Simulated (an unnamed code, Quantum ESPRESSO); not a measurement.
# Complex bands of SrZrO3, cubic perovskite type, lattice constant set to 3.994 Å, part 3 of 4

How good a tunnel barrier is SrZrO3, cubic perovskite type, lattice constant set to 3.994 Å?

Quantum ESPRESSO 7.5; plane-wave DFT, LDA, GBRV ultrasoft pseudopotentials; cross-check by the unnamed code with PAW datasets.

So far. Step 2 (Ground state): The run needed 10 iterations to bring the estimated error under 1e-09 Ry.

The structure was built from a prototype and need not be the compound's stable phase.

## 4. Complex bands with pwcond.x, with ewind = 6.0 and epsproj = 1e-07

Level of this step: complex band structure by pwcond; plane-wave DFT, LDA, GBRV ultrasoft pseudopotentials (Quantum ESPRESSO).

A sensitivity test on the input.

cbs.w.in reads:

```
&inputcond
  outdir = './out'
  prefixl = 'scf'
  band_file = 'cbs.w'
  ikind = 0
  ewind = 6.0
  epsproj = 1e-07
  nz1 = 7
  energy0 = 4.93
  denergy = -0.17
/
4
  0.00000000 0.00000000 1.00000000
  0.50000000 0.00000000 1.00000000
  0.50000000 0.50000000 1.00000000
  0.25000000 0.00000000 1.00000000
42
```

Run with:

```
> OMP_NUM_THREADS=1 mpirun -n 2 pwcond.x -in cbs.w.in > cbs.w.out
```

Numbers of over 12 decimals in the logs are rounded to 6 here.

Output:

```text
[banner, memory and clock lines left out]
Program PWCOND v.7.5 starts
[citation notice left out]

[...]
./out/scf.save/

[...]
negative rho (up, down):  1.297E-01 0.000E+00
     Reading collected, re-writing distributed wavefunctions

===== INPUT FILE containing the left lead =====

     GEOMETRY:

     lattice parameter (alat)  =       7.5476  a.u.
     the volume                =     429.9528 (a.u.)^3
     the cross section         =      56.9658 (a.u.)^2
     l of the unit cell        =       1.0000 (alat)
     number of atoms/cell      =            5
     number of atomic types    =            3

     crystal axes: (cart. coord. in units of alat)
               a(1) = (  1.0000  0.0000  0.0000 )
               a(2) = (  0.0000  1.0000  0.0000 )
               a(3) = (  0.0000  0.0000  1.0000 )

   Cartesian axes

     site n.     atom                  positions (alat units)
          1        Sr     tau(  1)=(  0.0000  0.0000  1.0000  )
          2        O      tau(  2)=(  0.5000  0.5000  1.0000  )
          3        Zr     tau(  3)=(  0.5000  0.5000  0.5000  )
          4        O      tau(  4)=(  0.5000  0.0000  0.5000  )
          5        O      tau(  5)=(  0.0000  0.5000  0.5000  )

     nr1s                      =           32
     nr2s                      =           32
     nr3s                      =           32
     nr1sx                     =           32
     nr2sx                     =           32
     nr3sx                     =           32
     nr1                       =           36
     nr2                       =           36
     nr3                       =           36
     nr1x                      =           36
     nr2x                      =           36
     nr3x                      =           36

 _______________________________
  Radii of nonlocal spheres:

     type       ibeta     ang. mom.          radius (alat units)
       Sr         1         0                    0.2255
       Sr         2         0                    0.2255
       Sr         3         1                    0.2255
       Sr         4         1                    0.2255
       Sr         5         2                    0.2255
       Sr         6         2                    0.2255
       O          1         0                    0.1660
       O          2         0                    0.1660
       O          3         1                    0.1660
       O          4         1                    0.1660
       O          5         2                    0.1660
       Zr         1         0                    0.2956
       Zr         2         0                    0.2956
       Zr         3         1                    0.2956
       Zr         4         1                    0.2956
       Zr         5         2                    0.2956
       Zr         6         2                    0.2956
----- General information -----

----- Complex band structure calculation -----

     nrx                       =           32
     nry                       =           32
     nz1                       =            7

     energy0               =         4.9E+00
     denergy               =        -1.7E-01
     nenergy               =         42
     ecut2d                =         4.0E+01
     ewind                 =         6.0E+00
     epsproj               =         1.0E-07

     number of k_|| points=    4
                       cryst. coord.
        k(    1) = (   0.0000000   0.0000000), wk =   0.2500000
        k(    2) = (   0.5000000   0.0000000), wk =   0.2500000
        k(    3) = (   0.5000000   0.5000000), wk =   0.2500000
        k(    4) = (   0.2500000   0.0000000), wk =   0.2500000
----- Information about left lead -----

     nocros                   =           31
     noins                    =           44
     norb                     =          106
     norbf                    =          106
     nrz                      =           32

      iorb      type   ibeta   ang. mom.   m       position (alat)
        1        1       1        0        1   taunew(   1)=(  0.0000  0.0000  0.0000)
        2        1       2        0        1   taunew(   2)=(  0.0000  0.0000  0.0000)
[...]
106        2       5        2        5   taunew( 106)=(  0.5000  0.5000  1.0000)
 ngper, shell number =          177          27
 ngper, n2d =          177         177
---  E-Ef =    4.9300000  k =    0.0000000   0.0000000
---  ie =          1  ik =          1
 Nchannels of the left tip =            2
 Right moving states:
   k1(2pi/a)   k2(2pi/a)   E-Ef (eV)
   0.2523665  -0.0000000   4.9300000
   0.2523665  -0.0000000   4.9300000
 Left moving states:
   k1(2pi/a)   k2(2pi/a)   E-Ef (eV)
  -0.2523665  -0.0000000   4.9300000
  -0.2523665  -0.0000000   4.9300000

---  E-Ef =    4.7600000  k =    0.0000000   0.0000000
---  ie =          2  ik =          1
 Nchannels of the left tip =            2
 Right moving states:
   k1(2pi/a)   k2(2pi/a)   E-Ef (eV)
   0.2338062  -0.0000000   4.7600000
   0.2338062  -0.0000000   4.7600000
 Left moving states:
   k1(2pi/a)   k2(2pi/a)   E-Ef (eV)
  -0.2338062  -0.0000000   4.7600000
  -0.2338062  -0.0000000   4.7600000
[... further energies and points left out ...]
---  E-Ef =   -1.8700000  k =    0.2500000   0.0000000
---  ie =         41  ik =          4
 Nchannels of the left tip =            2
 Right moving states:
   k1(2pi/a)   k2(2pi/a)   E-Ef (eV)
  -0.0886556   0.0000000  -1.8700000
  -0.1315241   0.0000000  -1.8700000
 Left moving states:
   k1(2pi/a)   k2(2pi/a)   E-Ef (eV)
   0.0886563   0.0000000  -1.8700000
   0.1315241   0.0000000  -1.8700000

---  E-Ef =   -2.0400000  k =    0.2500000   0.0000000
---  ie =         42  ik =          4
 Nchannels of the left tip =            4
 Right moving states:
   k1(2pi/a)   k2(2pi/a)   E-Ef (eV)
  -0.0138760  -0.0000000  -2.0400000
  -0.0566053   0.0000000  -2.0400000
  -0.1649829   0.0000000  -2.0400000
  -0.2006115   0.0000000  -2.0400000
 Left moving states:
   k1(2pi/a)   k2(2pi/a)   E-Ef (eV)
   0.0138760  -0.0000000  -2.0400000
   0.0566053   0.0000000  -2.0400000
   0.1649834   0.0000000  -2.0400000
   0.2006115   0.0000000  -2.0400000

[...]
```

Beside the run it was changed from:

| quantity | this run | unchanged run | difference |
| --- | --- | --- | --- |
| peak of the smallest κ at the zone centre (Å⁻¹) | 0.285 | 0.285 | 0 |
| peak of the smallest κ at (1/2, 0) (Å⁻¹) | 0.321 | 0.321 | 0 |

The physical values in this table stay within 0.05 %.

## 5. The same in the unnamed code

A second code with its own PAW datasets, on the same atoms.

Level of this step: plane-wave DFT, LDA, unnamed-code PAW (unnamed code).

input.yaml reads:

```yaml
crystal:
  lattice:
    - [3.994, 0.0, 0.0]
    - [0.0, 3.994, 0.0]
    - [0.0, 0.0, 3.994]
  atoms:
    - { symbol: Sr, position: [0.0, 0.0, 0.0] }
    - { symbol: O, position: [0.5, 0.5, 0.0] }
    - { symbol: Zr, position: [0.5, 0.5, 0.5] }
    - { symbol: O, position: [0.5, 0.0, 0.5] }
    - { symbol: O, position: [0.0, 0.5, 0.5] }
kpoints:
  mp_grid: { grid: [6, 6, 6] }
hamiltonian:
  xc: lda
scf:
  occupations: { method: fixed }
  convergence: { dr2_threshold: 1.0e-09 }
output:
  transmission:
    leads: [[0, 0]]
    kpoints: [[0, 0], [0.5, 0], [0.5, 0.5], [0.25, 0]]
    e_range: [-2.04, 4.93]
    de: 0.17
```

Run with:

```
> dft run input.yaml --threads 2 --pin off --max-ram 4096MiB --backend cpu --events-out ev --progress --plain --runs-dir out
```

Output:

```text
Engine: dft, x86_64-unknown-linux-gnu
Pseudopotentials: kind: paw
Pseudopotential: Sr, paw, valence charge 10, recommended cutoff 420 eV (normal), Sr.paw
Pseudopotential: O, paw, valence charge 6, recommended cutoff 420 eV (normal), O.paw
Pseudopotential: Zr, paw, valence charge 12, recommended cutoff 420 eV (normal), Zr.paw
Functional definition: SPW92
  exchange = slater_x
  correlation = pw_c
Crystal: 5 atoms, lattice volume = 63.712 Å³
Basis set: ecut = 420 eV, 1237 PW (Γ)
Bands: 25, of which v1, the nominal top of the filled ones, is band 20 counted from 1 (19 counted from 0)
Symmetry: 48 space group operations
Space group: Pm-3m (ITA 221), of the structure as read, at distance tolerance 4.0e-5 Å
k-points: 20 of 216
Non-local potential: Sr, projectors of the file, l = 0: 3, l = 1: 2, l = 2: 2
Non-local potential: O, projectors of the file, l = 0: 2, l = 1: 2, l = 2: 1
Non-local potential: Zr, projectors of the file, l = 0: 3, l = 1: 2, l = 2: 2, l = 3: 2
PAW form: soft (Blöchl's): semilocal exchange-correlation on the pseudo side does not see the compensation charge
PAW frozen core: Sr, regenerated for the run's functional, and the local potential with it (the file was generated under x = pbe(κ = 0.804, μ = 0.219515), c = pbe(β = 0.066725))
PAW frozen core: O, regenerated for the run's functional, and the local potential with it (the file was generated under x = pbe(κ = 0.804, μ = 0.219515), c = pbe(β = 0.066725))
PAW frozen core: Zr, regenerated for the run's functional, and the local potential with it (the file was generated under x = pbe(κ = 0.804, μ = 0.219515), c = pbe(β = 0.066725))
PAW one-centre angular grid: Sr, 110 points (default); XC on 64 Gauss nodes
PAW one-centre angular grid: O, 110 points (default); XC on 64 Gauss nodes
PAW one-centre angular grid: Zr, 590 points (default); XC on 64 Gauss nodes
Initial density: superposition of atomic densities (neutral atoms: chi_scale 0, normalization atom), corrected by the library's trained network
Initial wavefunctions: pseudopotential atomic-orbital guess
Functional: x = slater, c = lda
SCF iter   1: F=—  HF=-9196.620044 eV  |F-HF|=—  |Δ(HF+E_count)|=         —  Δρ=1.67e-2  dr2=1.58e-1  ethr=1.77e-3  ⟨swp⟩=5.0  Hψ=2288  notcnv=0  defer=32
preconditioner: auto → Resta (q_TF=auto, 2.525 Å⁻¹)  ε∞=3.8  [insulator: Δε(μ)=3.196 eV  Ē_g=16.551 eV  n_scr=18 (ndim 8)  ℏωp=27.9 eV  f_vac=0.000  ε∞_Penn≈3.8]
SCF iter   2: F=—  HF=-9196.582321 eV  |F-HF|=—  |Δ(HF+E_count)|=   3.77e-2  Δρ=5.18e-3  dr2=6.42e-3  ethr=3.95e-4  ⟨swp⟩=2.1  Hψ=884  notcnv=0  defer=49
SCF iter   3: F=—  HF=-9196.580585 eV  |F-HF|=—  |Δ(HF+E_count)|=   1.74e-3  Δρ=2.16e-3  dr2=1.66e-3  ethr=1.60e-5  ⟨swp⟩=2.1  Hψ=817  notcnv=0  defer=53
SCF iter   4: F=—  HF=-9196.580099 eV  |F-HF|=—  |Δ(HF+E_count)|=   4.86e-4  Δρ=4.09e-4  dr2=4.20e-5  ethr=4.15e-6  ⟨swp⟩=2.5  Hψ=699  notcnv=0  defer=54
SCF iter   5: F=—  HF=-9196.580090 eV  |F-HF|=—  |Δ(HF+E_count)|=   9.15e-6  Δρ=4.98e-5  dr2=9.95e-7  ethr=1.05e-7  ⟨swp⟩=2.6  Hψ=869  notcnv=0  defer=41
SCF iter   6: F=—  HF=-9196.580087 eV  |F-HF|=—  |Δ(HF+E_count)|=   2.93e-6  Δρ=5.86e-6  dr2=1.92e-8  ethr=2.49e-9  ⟨swp⟩=2.1  Hψ=818  notcnv=0  defer=24
SCF iter   7: F=-9196.580087 eV  HF=-9196.580087 eV  |F-HF|=1.78e-10  |Δ(HF+E_count)|=   7.68e-9  Δρ=1.09e-6  dr2=6.69e-10  ethr=2.50e-12  ⟨swp⟩=10.3  Hψ=2320  notcnv=0
SCF 1 converged in 7 iterations: F = -9196.580087 eV  dr2 = 6.69e-10
  greatest PAW one-centre occupation: 0.997 electrons in one spin orbital (limit 2), on the Zr atom at site 2 (counted from 0), in its partial waves of l = 0
transmission: 8 of 32 steps passed
transmission: 16 of 32 steps passed
transmission: 24 of 32 steps passed
transmission: 32 of 32 steps passed
SCF converged after 7 iterations
Free energy (F): -9196.580087 eV
Harris-Foulkes:  -9196.580087 eV  (|F-HF|=1.78e-10)
Internal energy: -9196.580087 eV  (E = F + TS)
E sigma→0 (E₀):  -9196.580087 eV
Fermi energy:    10.151961 eV
--- Per-component energies (eV) ---
  E_band       = -119.620400
  E_kinetic    = 1120.118029
  E_local      = -2166.875883  (includes V_loc(G=0)·N_el)
  E_nonlocal   = 435.432972
  E_hartree    = 685.038113
  E_xc         = -556.831623
  E_vxc        = -641.583123  (∫ρ·V_xc dr)
  E_paw        = -5887.550444  (= ΣΔE_a)
  E_vpaw       = -236.796781  (= ΣTr[D̂ρ^β])
  E_aug_tail   = 0.007573  (compensation charges beyond the density's cutoff)
  E_ewald      = -2826.874124
  E_core_change = 0.955301  (= ΣΔE_core)
  E_smearing   = -0.000000  (= −TS)
  E_closure    = -0.000000  (closes the sum)
  Σ components = -9196.580087   (vs F -9196.580087, Δ=0.00e0)
--- Band table (eV; the first three rows and the last of 20) ---
  k-point 0: bands = [... 16 lower, 8.9570, 10.0868, 10.0868, 10.0868, 13.6098, 13.6098, 13.6098, 15.1224, ... 1 higher]
  k-point 1: bands = [... 16 lower, 8.7307, 9.1106, 10.0389, 10.0389, 13.7279, 14.3379, 14.3379, 15.5274, ... 1 higher]
  k-point 2: bands = [... 16 lower, 8.2719, 8.3403, 9.9946, 9.9946, 14.0043, 15.8239, 15.8239, 16.4349, ... 1 higher]
  k-point 19: bands = [... 16 lower, 6.6295, 10.1520, 10.1520, 10.1520, 16.6001, 16.6001, 16.6001, 18.4188, ... 1 higher]
--- Transmission ---
  basis      : 137 plane waves across, 8 finite elements along
  points     : 4, as listed
  energies   : 42 from -2.040000 to 4.930000 eV about the Fermi level, 0.170000 eV apart; the leads are filled to 1.728932 eV, and channels, transmission and decay are at 1.700000 eV
  crystal 0  : Sr1O3Zr1, at the sites [0, 0], period 3.9940 Å: whole cells are its period
    offset         : up to 0.0000 Å between an atom of the period and one for which it stands
    channels       : 0.000000e0 a spin
    conductance    : none, the energies end too early or step too widely for 300 K: set another output.transmission.e_range or a lower de, or, where they end at an eighth of basis.ecutwfc, a higher one
    slowest decay  : 0.2681 /Å at (0.0000, 0.0000)
```

Elapsed: 23 s, on 2 threads; peak memory 0.48 GiB; 30 s of CPU time.

This step gave:

```
free energy                                      : -9196.5801 eV
gap by band count                                : 3.458 eV
symmetry operations                              : 48
slowest decay at the grid energy nearest mid-gap : 0.2681 Å⁻¹
peak of the smallest κ at the zone centre        : 0.2854 Å⁻¹
peak of the smallest κ at (1/2, 0)               : 0.3201 Å⁻¹
peak of the smallest κ at (1/4, 0)               : 0.3043 Å⁻¹
valence top, on the run's zero                   : 10.15 eV
```

K across = (0, 0) in the cell's reciprocal vectors; values within 0.0025 1/Å of each other count once, columns are sorted by size at each energy, a dash where no further value was kept. Im kz of the slowest decaying states against energy, zero at the highest filled level of the SCF mesh:

| energy (eV) | decay 1 (Å⁻¹) | decay 2 (Å⁻¹) | decay 3 (Å⁻¹) |
| --- | --- | --- | --- |
| -2.04 | 0.109 | 0.139 | 0.930 |
| -1.87 | 0.920 | 1.38 | - |
| -1.70 | 0.112 | 0.181 | 0.910 |
| -1.53 | 0.211 | 0.335 | 0.900 |
| -1.36 | 0.271 | 0.426 | 0.890 |
| -1.02 | 0.178 | 0.205 | 0.349 |
| -0.85 | 0.240 | 0.275 | 0.377 |
| -0.68 | 0.285 | 0.322 | 0.400 |
| -0.51 | 0.326 | 0.357 | 0.419 |
| -0.34 | 0.377 | 0.385 | 0.435 |
| -0.17 | 0.407 | 0.449 | 0.479 |
| 0.00 | 0.0610 | 0.202 | 0.424 |
| 0.17 | 0.113 | 0.283 | 0.438 |
| 0.34 | 0.146 | 0.309 | 0.450 |
| 0.68 | 0.192 | 0.331 | 0.466 |
| 0.85 | 0.209 | 0.334 | 0.471 |
| 1.02 | 0.224 | 0.335 | 0.475 |
| 1.19 | 0.237 | 0.334 | 0.477 |
| 1.36 | 0.249 | 0.330 | 0.478 |
| 1.53 | 0.259 | 0.325 | 0.478 |
| 1.70 | 0.268 | 0.318 | 0.476 |
| 1.87 | 0.276 | 0.309 | 0.474 |
| 2.04 | 0.283 | 0.298 | 0.470 |
| 2.21 | 0.285 | 0.290 | 0.465 |
| 2.55 | 0.253 | 0.299 | 0.451 |
| 2.72 | 0.232 | 0.303 | 0.442 |
| 2.89 | 0.207 | 0.306 | 0.433 |
| 3.06 | 0.176 | 0.308 | 0.421 |
| 3.23 | 0.135 | 0.308 | 0.344 |
| 3.40 | 0.0690 | 0.177 | 0.308 |
| 3.57 | 0.306 | 0.378 | 0.410 |
| 3.74 | 0.301 | 0.360 | 0.396 |
| 3.91 | 0.294 | 0.340 | 0.379 |
| 4.25 | 0.255 | 0.270 | 0.289 |
| 4.42 | 0.250 | 0.257 | 0.292 |
| 4.59 | 0.217 | 0.223 | 0.250 |
| 4.76 | 0.164 | 0.177 | 0.206 |
| 4.93 | 0.0731 | 0.0795 | 0.161 |

(Continued in part 4 of 4.)

[Logs are printed without paths, hosts, clocks, repeated set-up lines and the standing remarks that a program may print on its own settings, such as how far it seeks lower states.]

[Hosts, paths, dates, database ids (printed as entryN), source tags and the programs' standing remarks are cut or masked in the printed files.]

[Maps of the electrostatic potential energy from the unnamed code leave out the sawtooth potential of an applied field or a dipole correction, so their vacuum need not be flat; planar profiles and work functions include it.]
